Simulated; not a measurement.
Consider VSe2 (1T sheet).

The cell holds 3 atoms: 1 V and 2 Se. Cell: a = 3.330 Å, b = 3.330 Å, c = 29.711 Å, α = 90.0°, β = 90.0°, γ = 120.0°. Vacuum lies along c.

```
V Se
1.0
     0.00000   -2.35496    2.35496
     2.35496    0.00000   -2.35496
    17.15388   17.15388   17.15388
V Se
1 2
Direct
  0.00000 0.00000 0.31900
  0.33333 0.66667 0.37216
  0.66667 0.33333 0.26583
```

The structure was relaxed with PBE. The structure was generated from a model, not taken from a measurement. The runs that relaxed it are not among those shown. The program's search for lower electronic states was switched off, so nothing shows that the state found is the lowest. PAW set soft_2, made with PBE.

A constrained-RPA run (non-magnetic PBE; V t2g + anion p, bands v7 to c2, 6×6×1 mesh, medium accuracy) builds 9 functions on bands 7.1 eV wide, with 13.0 electrons in the window. The bare on-site interaction is 17.4 eV and the bare J 0.63 eV.

Estimate U, U′ and J.

On the V t2g shell, U = 4.61 eV (27 % of the bare value), U′ = 3.62 eV, J = 0.49 eV.

The parent state is non-magnetic and the interaction static (zero frequency); U depends on the window and the orbitals, so it belongs to this model alone. A window that holds the anion p bands defines a model with explicit ligands; its U belongs to that model and is not the U of DFT+U.

The run (SCF and constrained RPA, PBE, VSe2, 3 atoms, k-mesh 12×12×1, cutoff 420 eV, screening k-mesh 6×6×1) took 2.9 min on 8 threads of Arm Neoverse V2, shared host.

[Paths, hosts, dates, memory and timing lines, banners, echoed tables and standing remarks are left out of the program output.]

[Logs are printed without paths, hosts, clocks, repeated set-up lines and the standing remarks that a program may print on its own settings, such as how far it seeks lower states.]

[Runs of the session that timed out or met a known fault of the program may be left out.]

[Hosts, paths, dates, database ids (printed as entryN), source tags and the programs' standing remarks are cut or masked in the printed files.]
